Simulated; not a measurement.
# Simulated STM of Ni(100)-(2x1)-Cl, hollow site

Aim: Tersoff-Hamann images and vacuum spectra of Ni(100)-(2x1)-Cl, hollow site.

Main program and level: unnamed code; plane-wave DFT, LDA, built-in PAW, in the first sound run; inputs show where later runs differ.

## 1. The starting structure

The cell holds 9 atoms: 8 Ni and 1 Cl. Cell: a = 4.978 Å, b = 2.489 Å, c = 23.768 Å, α = 90.0°, β = 90.0°, γ = 90.0°. Vacuum lies along c.

## 2. Relaxation

The structure is relaxed first, because levels and dipoles at a surface follow the positions of the outer atoms.

Input file input.yaml:

```yaml
crystal:
  lattice:
    - [4.9780317396, 0.0, 0.0]
    - [0.0, 2.4890158698, 0.0]
    - [0.0, 0.0, 23.7680537625]
  atoms:
    - { symbol: Ni, position: [0.25, 0.5, 0.3576228868], spin: 0.7 }
    - { symbol: Ni, position: [0.75, 0.5, 0.3576228868], spin: 0.7 }
    - { symbol: Ni, position: [0.0, 0.0, 0.431671861], spin: 0.7 }
    - { symbol: Ni, position: [0.5, 0.0, 0.431671861], spin: 0.7 }
    - { symbol: Ni, position: [0.25, 0.5, 0.5057208352], spin: 0.7 }
    - { symbol: Ni, position: [0.75, 0.5, 0.5057208352], spin: 0.7 }
    - { symbol: Ni, position: [0.0, 0.0, 0.5797698094], spin: 0.7 }
    - { symbol: Ni, position: [0.5, 0.0, 0.5797698094], spin: 0.7 }
    - { symbol: Cl, position: [0.25, 0.5, 0.6423771132] }
magnetization:
  spin_polarized: true
kpoints:
  mp_grid: { grid: [6, 11, 1] }
hamiltonian:
  xc: lda
scf:
  occupations: { method: fermi_dirac, width: 0.1 }
  convergence: { dr2_threshold: 1.0e-08 }
efield:
  axis: 3
  dipole_correction: true
  ramp_position: 0.97
  ramp_width: 0.06
relax:
  f_tol: 0.015
  max_steps: 90
  constraints: [{ sites: [0, 1, 2, 3] }]
output:
  write_potential: true
  write_density: true
  volumetric_format: npy
```

On the command line:

```console
$ dft run input.yaml --threads 4 --pin off --max-ram 6144MiB --backend cpu --events-out ev --progress --plain --runs-dir out
```

Numbers of over 12 decimals in the logs are rounded to 6 here.

Log:

```text
Engine: dft, aarch64-unknown-linux-gnu
Pseudopotentials: kind: paw
Pseudopotential: Ni, paw, valence charge 18, recommended cutoff 420 eV (normal), Ni.paw
Pseudopotential: Cl, paw, valence charge 7, recommended cutoff 420 eV (normal), Cl.paw
Functional definition: SPW92
  exchange = slater_x
  correlation = pw_c
Crystal: 9 atoms, lattice volume = 294.496 Å³
Basis set: ecut = 420 eV, 5759 PW (Γ)
Bands: 94, of which v1, the nominal top of the filled ones, is band 76 counted from 1 (75 counted from 0)
Symmetry: 4 space group operations
k-points: 24 of 66
Non-local potential: Ni, projectors of the file, l = 0: 3, l = 1: 2, l = 2: 3, l = 3: 1
Non-local potential: Cl, projectors of the file, l = 0: 2, l = 1: 2, l = 2: 2
PAW form: soft (Blöchl's): semilocal exchange-correlation on the pseudo side does not see the compensation charge
PAW frozen core: Ni, regenerated for the run's functional, and the local potential with it (the file was generated under x = pbe(κ = 0.804, μ = 0.219515), c = pbe(β = 0.066725))
PAW frozen core: Cl, regenerated for the run's functional, and the local potential with it (the file was generated under x = pbe(κ = 0.804, μ = 0.219515), c = pbe(β = 0.066725))
PAW one-centre angular grid: Ni, 590 points (default); XC on 64 Gauss nodes
PAW one-centre angular grid: Cl, 110 points (default); XC on 64 Gauss nodes
Initial density: superposition of atomic densities (neutral atoms: chi_scale 0, normalization atom)
Starting moments: Σ|m| = 5.6 μB on 8 of 9 sites
Initial wavefunctions: pseudopotential atomic-orbital guess
Functional: x = slater, c = lda
SCF iter   1: F=—  HF=-47219.494370 eV  |F-HF|=—  |Δ(HF+E_count)|=         —  Δρ=2.58e-2 (↑1.42e-2 ↓2.58e-2)  dr2=2.15e1  dr2_m=2.67e-1  M=5.678 μB ∫|m|=5.903 μB  β_m=1.00  ethr=3.10e-3  p=-0.000 e·Å  D=-1.01e-7 V/Å  ΔV_dip=0.00 eV  dr2_dipole=3.25e0  V_vac-E_F(+/−)=7.13/7.13 eV  ⟨swp⟩=10.7  Hψ=24039  notcnv=0  defer=140
Mixer restart at iter 1: flushing history
efield: sawtooth ramp at fractional position 0.9700 (set: `efield.ramp_position`, or a place that a band, a saddle search or an elastic batch's reference lends), width 0.0600; the density the first Hamiltonian is built on has a dipole p = -0.000 e·Å; the dipole correction subtracts the counter field D = -1.01e-7 V/Å, which shifts the + side's vacuum level by +0.00 eV against the − side's; the planar-averaged density in the ramp window peaks in size at 2.3e-5 e/Å³
preconditioner: auto → LDOS  [metal: Δε(μ)=0.004 eV  Ē_g=7.480 eV  σ=0.100 eV  W_gap=0.01  n_scr=48 (ndim 8)  ℏωp=20.2 eV  f_vac=0.603  D(μ)=16.20/eV (n_scr^D=168)]
spin=Collinear: LDOS preconditioning applied to the charge; magnetization (m = ρ↑ − ρ↓) channel mixes plain (no charge-response kernel on spin).
SCF iter   2: F=—  HF=-47220.026988 eV  |F-HF|=—  |Δ(HF+E_count)|=   5.33e-1  Δρ=1.71e-2 (↑1.71e-2 ↓1.52e-2)  dr2=7.13e0  dr2_m=6.73e-3  M=5.544 μB ∫|m|=5.964 μB  β_m=0.31  ethr=3.10e-3  p=0.020 e·Å  D=1.24e-2 V/Å  ΔV_dip=-0.30 eV  dr2_dipole=1.50e0  V_vac-E_F(+/−)=6.06/6.35 eV  ⟨swp⟩=2.9  Hψ=7817  notcnv=0  defer=245
density mixer auto → msr1: a metal under ldos (density of states about μ 3.50 of a free-electron gas's, 48 screened modes)
SCF iter   3: F=—  HF=-47223.693440 eV  |F-HF|=—  |Δ(HF+E_count)|=    3.67e0  Δρ=6.15e-3 (↑6.08e-3 ↓6.15e-3)  dr2=1.71e0  dr2_m=1.01e-2  M=5.504 μB ∫|m|=5.955 μB  β_m=0.38  ethr=3.10e-3  p=0.039 e·Å  D=2.37e-2 V/Å  ΔV_dip=-0.56 eV  dr2_dipole=4.74e-1  V_vac-E_F(+/−)=5.36/5.93 eV  ⟨swp⟩=3.2  Hψ=7316  notcnv=0  defer=255
SCF iter   4: F=—  HF=-47226.747223 eV  |F-HF|=—  |Δ(HF+E_count)|=    3.05e0  Δρ=6.86e-3 (↑3.64e-3 ↓6.86e-3)  dr2=1.86e-1  dr2_m=2.49e-2  M=5.402 μB ∫|m|=5.921 μB  β_m=0.69  ethr=1.14e-3  p=0.057 e·Å  D=3.53e-2 V/Å  ΔV_dip=-0.84 eV  dr2_dipole=2.68e-5  V_vac-E_F(+/−)=4.71/5.55 eV  ⟨swp⟩=3.0  Hψ=5951  notcnv=0  defer=262
SCF iter   5: F=—  HF=-47227.714543 eV  |F-HF|=—  |Δ(HF+E_count)|=         —  Δρ=7.63e-3 (↑5.84e-3 ↓7.63e-3)  dr2=7.19e-2  dr2_m=1.03e-1  M=4.962 μB ∫|m|=5.480 μB  β_m=0.69  ethr=1.23e-4  p=0.051 e·Å  D=3.11e-2 V/Å  ΔV_dip=-0.74 eV  dr2_dipole=4.51e-3  V_vac-E_F(+/−)=4.64/5.38 eV  ⟨swp⟩=2.8  Hψ=10149  notcnv=0  defer=278
SCF iter   6: F=—  HF=-47227.787738 eV  |F-HF|=—  |Δ(HF+E_count)|=   7.32e-2  Δρ=4.99e-3 (↑1.76e-3 ↓4.99e-3)  dr2=4.01e-2  dr2_m=2.38e-2  M=4.819 μB ∫|m|=5.317 μB  β_m=0.85  ethr=4.76e-5  p=0.046 e·Å  D=2.83e-2 V/Å  ΔV_dip=-0.67 eV  dr2_dipole=4.27e-4  V_vac-E_F(+/−)=4.69/5.36 eV  ⟨swp⟩=2.0  Hψ=7030  notcnv=0  defer=278
SCF iter   7: F=—  HF=-47227.824377 eV  |F-HF|=—  |Δ(HF+E_count)|=   3.66e-2  Δρ=4.17e-3 (↑3.21e-3 ↓4.17e-3)  dr2=8.91e-2  dr2_m=3.50e-3  M=4.774 μB ∫|m|=5.265 μB  β_m=0.67  ethr=2.66e-5  p=0.039 e·Å  D=2.42e-2 V/Å  ΔV_dip=-0.57 eV  dr2_dipole=7.43e-6  V_vac-E_F(+/−)=4.66/5.24 eV  ⟨swp⟩=2.2  Hψ=8585  notcnv=0  defer=278
SCF iter   8: F=—  HF=-47227.797675 eV  |F-HF|=—  |Δ(HF+E_count)|=   2.67e-2  Δρ=7.35e-4 (↑3.52e-4 ↓7.35e-4)  dr2=2.16e-3  dr2_m=1.62e-4  M=4.740 μB ∫|m|=5.224 μB  β_m=0.63  ethr=2.66e-5  p=0.040 e·Å  D=2.48e-2 V/Å  ΔV_dip=-0.59 eV  dr2_dipole=6.03e-6  V_vac-E_F(+/−)=4.68/5.26 eV  ⟨swp⟩=2.4  Hψ=9020  notcnv=0  defer=280
SCF iter   9: F=—  HF=-47227.798439 eV  |F-HF|=—  |Δ(HF+E_count)|=   7.64e-4  Δρ=3.99e-4 (↑2.52e-4 ↓3.99e-4)  dr2=7.04e-4  dr2_m=5.48e-5  M=4.746 μB ∫|m|=5.231 μB  β_m=0.56  ethr=1.43e-6  p=0.040 e·Å  D=2.48e-2 V/Å  ΔV_dip=-0.59 eV  dr2_dipole=9.00e-6  V_vac-E_F(+/−)=4.67/5.26 eV  ⟨swp⟩=3.1  Hψ=8833  notcnv=0  defer=280
SCF iter  10: F=—  HF=-47227.798635 eV  |F-HF|=—  |Δ(HF+E_count)|=   1.95e-4  Δρ=1.95e-4 (↑8.96e-5 ↓1.95e-4)  dr2=1.10e-4  dr2_m=2.07e-5  M=4.751 μB ∫|m|=5.237 μB  β_m=0.58  ethr=4.66e-7  p=0.040 e·Å  D=2.47e-2 V/Å  ΔV_dip=-0.59 eV  dr2_dipole=1.41e-7  V_vac-E_F(+/−)=4.67/5.26 eV  ⟨swp⟩=2.0  Hψ=6661  notcnv=0  defer=280
SCF iter  11: F=—  HF=-47227.798705 eV  |F-HF|=—  |Δ(HF+E_count)|=   7.03e-5  Δρ=6.88e-5 (↑3.48e-5 ↓6.88e-5)  dr2=1.24e-5  dr2_m=4.63e-6  M=4.754 μB ∫|m|=5.240 μB  β_m=0.60  ethr=7.30e-8  p=0.040 e·Å  D=2.48e-2 V/Å  ΔV_dip=-0.59 eV  dr2_dipole=2.78e-7  V_vac-E_F(+/−)=4.67/5.26 eV  ⟨swp⟩=2.4  Hψ=6997  notcnv=0  defer=280
SCF iter  12: F=—  HF=-47227.798707 eV  |F-HF|=—  |Δ(HF+E_count)|=   2.14e-6  Δρ=4.24e-5 (↑2.40e-5 ↓4.24e-5)  dr2=6.67e-6  dr2_m=8.26e-7  M=4.755 μB ∫|m|=5.240 μB  β_m=0.54  ethr=8.21e-9  p=0.040 e·Å  D=2.48e-2 V/Å  ΔV_dip=-0.59 eV  dr2_dipole=1.36e-7  V_vac-E_F(+/−)=4.67/5.26 eV  ⟨swp⟩=2.8  Hψ=7667  notcnv=0  defer=280
[...]
spin=Collinear: LDOS preconditioning applied to the charge; magnetization (m = ρ↑ − ρ↓) channel mixes plain (no charge-response kernel on spin).
SCF iter   2: F=—  HF=-47227.956777 eV  |F-HF|=—  |Δ(HF+E_count)|=   5.97e-5  Δρ=8.36e-5 (↑8.36e-5 ↓6.08e-5)  dr2=1.12e-4  dr2_m=1.41e-6  M=4.662 μB ∫|m|=5.120 μB  β_m=0.39  ethr=1.86e-7  p=0.040 e·Å  D=2.46e-2 V/Å  ΔV_dip=-0.58 eV  dr2_dipole=3.88e-5  V_vac-E_F(+/−)=4.68/5.26 eV  ⟨swp⟩=1.8  Hψ=5790  notcnv=0  defer=282
density mixer auto → msr1: a metal under ldos (density of states about μ 3.41 of a free-electron gas's, 48 screened modes)
SCF iter   3: F=—  HF=-47227.956767 eV  |F-HF|=—  |Δ(HF+E_count)|=   1.07e-5  Δρ=4.63e-5 (↑4.63e-5 ↓4.20e-5)  dr2=1.39e-5  dr2_m=4.10e-6  M=4.662 μB ∫|m|=5.120 μB  β_m=0.57  ethr=7.44e-8  p=0.040 e·Å  D=2.44e-2 V/Å  ΔV_dip=-0.58 eV  dr2_dipole=5.03e-6  V_vac-E_F(+/−)=4.68/5.26 eV  ⟨swp⟩=1.7  Hψ=5568  notcnv=0  defer=282
SCF iter   4: F=—  HF=-47227.956777 eV  |F-HF|=—  |Δ(HF+E_count)|=   1.06e-5  Δρ=3.93e-5 (↑3.93e-5 ↓1.96e-5)  dr2=6.34e-6  dr2_m=6.17e-7  M=4.662 μB ∫|m|=5.120 μB  β_m=0.50  ethr=9.22e-9  p=0.040 e·Å  D=2.44e-2 V/Å  ΔV_dip=-0.58 eV  dr2_dipole=3.39e-7  V_vac-E_F(+/−)=4.68/5.26 eV  ⟨swp⟩=2.0  Hψ=6616  notcnv=0  defer=282
SCF iter   5: F=—  HF=-47227.956777 eV  |F-HF|=—  |Δ(HF+E_count)|=   1.53e-7  Δρ=1.33e-5 (↑6.37e-6 ↓1.33e-5)  dr2=5.12e-7  dr2_m=1.47e-7  M=4.662 μB ∫|m|=5.120 μB  β_m=0.52  ethr=4.20e-9  p=0.040 e·Å  D=2.44e-2 V/Å  ΔV_dip=-0.58 eV  dr2_dipole=2.91e-8  V_vac-E_F(+/−)=4.68/5.26 eV  ⟨swp⟩=2.2  Hψ=7208  notcnv=0  defer=282
SCF iter   6: F=—  HF=-47227.956778 eV  |F-HF|=—  |Δ(HF+E_count)|=   5.36e-7  Δρ=6.44e-6 (↑6.44e-6 ↓4.89e-6)  dr2=2.66e-7  dr2_m=5.79e-8  M=4.662 μB ∫|m|=5.120 μB  β_m=0.51  ethr=3.39e-10  p=0.040 e·Å  D=2.44e-2 V/Å  ΔV_dip=-0.58 eV  dr2_dipole=2.85e-8  V_vac-E_F(+/−)=4.68/5.26 eV  ⟨swp⟩=2.9  Hψ=8164  notcnv=0  defer=282
SCF iter   7: F=—  HF=-47227.956778 eV  |F-HF|=—  |Δ(HF+E_count)|=   1.10e-7  Δρ=3.74e-6 (↑3.74e-6 ↓1.81e-6)  dr2=5.45e-8  dr2_m=1.26e-8  M=4.662 μB ∫|m|=5.120 μB  β_m=0.49  ethr=1.76e-10  p=0.040 e·Å  D=2.44e-2 V/Å  ΔV_dip=-0.58 eV  dr2_dipole=1.20e-8  V_vac-E_F(+/−)=4.68/5.26 eV  ⟨swp⟩=2.1  Hψ=6529  notcnv=0  defer=282
SCF iter   8: F=—  HF=-47227.956778 eV  |F-HF|=—  |Δ(HF+E_count)|=   7.02e-9  Δρ=1.74e-6 (↑1.13e-6 ↓1.74e-6)  dr2=1.09e-8  dr2_m=3.47e-9  M=4.662 μB ∫|m|=5.120 μB  β_m=0.55  ethr=3.61e-11  p=0.040 e·Å  D=2.44e-2 V/Å  ΔV_dip=-0.58 eV  dr2_dipole=7.32e-10  V_vac-E_F(+/−)=4.68/5.26 eV  ⟨swp⟩=2.2  Hψ=7134  notcnv=0  defer=282
SCF iter   9: F=—  HF=-47227.956778 eV  |F-HF|=—  |Δ(HF+E_count)|=   1.81e-8  Δρ=9.27e-7 (↑9.04e-7 ↓9.27e-7)  dr2=3.88e-9  dr2_m=7.60e-10  M=4.662 μB ∫|m|=5.120 μB  β_m=0.51  ethr=7.19e-12  p=0.040 e·Å  D=2.44e-2 V/Å  ΔV_dip=-0.58 eV  dr2_dipole=4.16e-11  V_vac-E_F(+/−)=4.68/5.26 eV  ⟨swp⟩=2.8  Hψ=9017  notcnv=0  defer=282
SCF iter  10: F=-47227.956778 eV  HF=-47227.956778 eV  |F-HF|=8.40e-9  |Δ(HF+E_count)|=   1.66e-9  Δρ=8.45e-7 (↑1.62e-7 ↓8.45e-7)  dr2=7.48e-9  dr2_m=3.67e-10  M=4.662 μB ∫|m|=5.120 μB  ethr=2.57e-12  p=0.040 e·Å  D=2.44e-2 V/Å  ΔV_dip=-0.58 eV  dr2_dipole=1.44e-9  V_vac-E_F(+/−)=4.68/5.26 eV  ⟨swp⟩=6.8  Hψ=30727  notcnv=0
SCF 5 converged in 10 iterations: F = -47227.956778 eV  dr2 = 7.48e-9
relax step   5: F+E_penalty+E_count = -47227.95677804 eV  Δ(F+E_penalty+E_count) = -8.623e-5 eV  max|allowed force component| = 3.500e-3 eV/Å  Δτ_max = 0.0049 Å  (10 SCF iters, accepted)
NSCF: frozen V_eff on 24 k-points
the band table was solved once a step of the walk had ended and its energy, with any forces and stress, was formed, with the checks that follow a solve (23989 applications of the Hamiltonian). They found nothing against the state; the energy, forces and stress were not computed again (output.eigenvalues in the input reference)
WARN: The output density's exchange-correlation potential varies sharply where the density is thin. Do not read a vacuum level from v_tot or v_xc, or from such a field of the output density. On a cell that repeats whose density bears no net charge and no dipole along the vacuum's axis use v_es (v_loc + v_h of the components); under efield.dipole_correction with no amplitude use v_es + v_field, which holds any externa [...]
SCF converged after 10 iterations
Magnetization: 4.6622 μB (77.8311 up, 73.1689 down)
Absolute magnetization: 5.1248 μB (∫|ρ↑−ρ↓|, with the PAW one-centre terms)
Spin contamination: 0.0484 ħ² per cell (⟨S²⟩ above its minimum at these occupations)
Per-site moments (μB) at R_I (Å): [(0.718900, 1.026719), (0.716628, 1.026719), (0.634490, 0.985637), (0.634490, 0.985637), (0.683637, 0.985637), (0.558509, 0.984973), (0.439812, 0.952231), (0.439812, 0.952231), (0.031417, 0.952231)]
Free energy (F): -47227.956778 eV
Harris-Foulkes:  -47227.956778 eV  (|F-HF|=8.40e-9)
Internal energy: -47227.476027 eV  (E = F + TS)
E sigma→0 (E₀):  -47227.716403 eV
Entropy (-TS):   -0.480751 eV (-53.417 meV/atom)
Fermi energy:    2.550683 eV
Dipole field:    D = 0.024330 V/Å  (p = 0.039597 e·Å, saw-weighted, corrected)
Work function:   Φ+ = 4.6837 eV   Φ− = 5.2620 eV
Levels:          The Fermi level and band energies are counted from a zero that moves with the ramp; work functions are not
--- Per-component energies (eV) ---
  E_band       = -4519.812519
  E_kinetic    = 2430.777470
  E_local      = -353434.109383  (includes V_loc(G=0)·N_el)
  E_nonlocal   = 5155.496016
  E_hartree    = 173270.772978
  E_xc         = -779.713328
  E_vxc        = -993.638200  (∫ρ·V_xc dr)
  E_paw        = -13140.984685  (= ΣΔE_a)
  E_vpaw       = -4222.242616  (= ΣTr[D̂ρ^β])
  E_aug_tail   = 0.003915  (compensation charges beyond the density's cutoff)
  E_efield     = 0.000482  (sawtooth field / dipole correction)
  E_vefield    = 2.347558  (∫n·V_field dr)
  E_ewald      = 139266.617053
  E_core_change = 3.663455  (= ΣΔE_core)
  E_smearing   = -0.480751  (= −TS)
  E_closure    = -0.000000  (closes the sum)
  Σ components = -47227.956778   (vs F -47227.956778, Δ=0.00e0)
--- Forces (eV/Å), atoms counted from 1 ---
  atom   1  Ni     0.00000000     0.00000000     0.90596134
  atom   2  Ni     0.00000000     0.00000000     0.92950269
  atom   3  Ni    -0.10396321     0.00000000    -0.91832845
  atom   4  Ni     0.10396321     0.00000000    -0.91832845
  atom   5  Ni    -0.00000000     0.00000000    -0.00077609
  atom   6  Ni     0.00000000     0.00000000     0.00350021
  atom   7  Ni     0.00299714     0.00000000    -0.00044297
  atom   8  Ni    -0.00299714     0.00000000    -0.00044297
  atom   9  Cl    -0.00000000     0.00000000    -0.00017595
  max |Σ_I F_I| component: 4.69e-4 eV/Å
--- Band table (eV; the first three rows and the last of 48) ---
  k-point 0 ↑: bands = [... 72 lower, 1.8756, 1.9644, 1.9904, 2.0575, 2.0651, 2.0981, 2.7638, 3.1251, ... 14 higher]
  k-point 1 ↑: bands = [... 72 lower, 1.8424, 1.9035, 1.9978, 2.0683, 2.0979, 2.1745, 2.6312, 3.2336, ... 14 higher]
  k-point 2 ↑: bands = [... 72 lower, 1.8006, 1.8967, 1.9847, 2.0516, 2.1167, 2.1944, 2.7070, 3.9559, ... 14 higher]
  k-point 23 ↓: bands = [... 72 lower, 2.6445, 2.6850, 2.8041, 2.9183, 4.0151, 4.1334, 5.2489, 5.4036, ... 14 higher]
--- Relaxed structure (5 steps of the walk, 5 accepted, 0 SCFs on fresh bases) ---
  F+E_penalty+E_count = -47227.95677804 eV   max|allowed force component| = 3.500e-3 eV/Å
  atoms:
    - { symbol: Ni, position: [0.250000, 0.500000, 0.3576228868] }
    - { symbol: Ni, position: [0.75, 0.500000, 0.3576228868] }
    - { symbol: Ni, position: [0.0, 0.0, 0.431671861] }
    - { symbol: Ni, position: [0.500000, 0.0, 0.431671861] }
    - { symbol: Ni, position: [0.250000, 0.500000, 0.499666] }
    - { symbol: Ni, position: [0.75, 0.500000, 0.502468] }
    - { symbol: Ni, position: [-0.00420982, 0.0, 0.571033] }
    - { symbol: Ni, position: [0.504210, 0.0, 0.571033] }
    - { symbol: Cl, position: [0.250000, 0.500000, 0.633135] }
```

It took 4.3 min on 4 threads of Arm Neoverse V2, shared host; peak memory 1.5 GiB.

The steps of the relaxation:

| step | energy less that of the first step (eV) | largest force component (eV/Å) |
| --- | --- | --- |
| 1 | 0.0000 | 0.5426 |
| 2 | -0.1008 | 0.3403 |
| 3 | -0.1570 | 0.0583 |
| 4 | -0.1580 | 0.0283 |
| 5 | -0.1581 | 0.0035 |

Forces are held to the 4 operations that the run works with; a distortion that breaks them can't arise in this run.

The atoms that moved most (Å):

| atom | dx | dy | dz | length |
| --- | --- | --- | --- | --- |
| Cl9 | 0.000 | 0.000 | -0.220 | 0.220 |
| Ni7 | -0.021 | 0.000 | -0.208 | 0.209 |
| Ni8 | 0.021 | 0.000 | -0.208 | 0.209 |
| Ni5 | 0.000 | 0.000 | -0.144 | 0.144 |
| Ni6 | 0.000 | 0.000 | -0.077 | 0.077 |

The relaxed structure:

```cif
data_structure
_symmetry_space_group_name_H-M 'P 1'
_symmetry_Int_Tables_number 1
_cell_length_a 4.9780
_cell_length_b 2.4890
_cell_length_c 23.7681
_cell_angle_alpha 90.000
_cell_angle_beta 90.000
_cell_angle_gamma 90.000
_cell_volume 294.50
loop_
_atom_site_label
_atom_site_type_symbol
_atom_site_fract_x
_atom_site_fract_y
_atom_site_fract_z
_atom_site_occupancy
Ni1 Ni 0.25000 0.50000 0.35762 1
Ni2 Ni 0.75000 0.50000 0.35762 1
Ni3 Ni 0.00000 0.00000 0.43167 1
Ni4 Ni 0.50000 0.00000 0.43167 1
Ni5 Ni 0.25000 0.50000 0.49967 1
Ni6 Ni 0.75000 0.50000 0.50247 1
Ni7 Ni 0.99579 0.00000 0.57103 1
Ni8 Ni 0.50421 0.00000 0.57103 1
Cl9 Cl 0.25000 0.50000 0.63313 1
```

Numbers from this step:

```
energy at zero smearing        : -47227.7164 eV
total moment                   : 4.662 μB
work function, upper face      : 4.684 eV
work function, lower face      : 5.262 eV
dipole along the normal        : 0.03960 e·Å
step between the vacuum levels : -0.5783 eV
```

Site moment by atom:

```csv
atom,site moment (μB)
Ni1,0.719
Ni2,0.717
Ni3,0.634
Ni4,0.634
Ni5,0.684
Ni6,0.559
Ni7,0.440
Ni8,0.440
Cl9,0.031
```

The relaxation took 5 steps and lowered the energy by 0.16 eV; the largest force on the free atoms ends at 0.0035 eV/Å.

The work function of the upper face is 4.68 eV.

[end of part 1 of 3]

[Logs are printed without paths, hosts, clocks, repeated set-up lines and the standing remarks that a program may print on its own settings, such as how far it seeks lower states.]

[Hosts, paths, dates, database ids (printed as entryN), source tags and the programs' standing remarks are cut or masked in the printed files.]
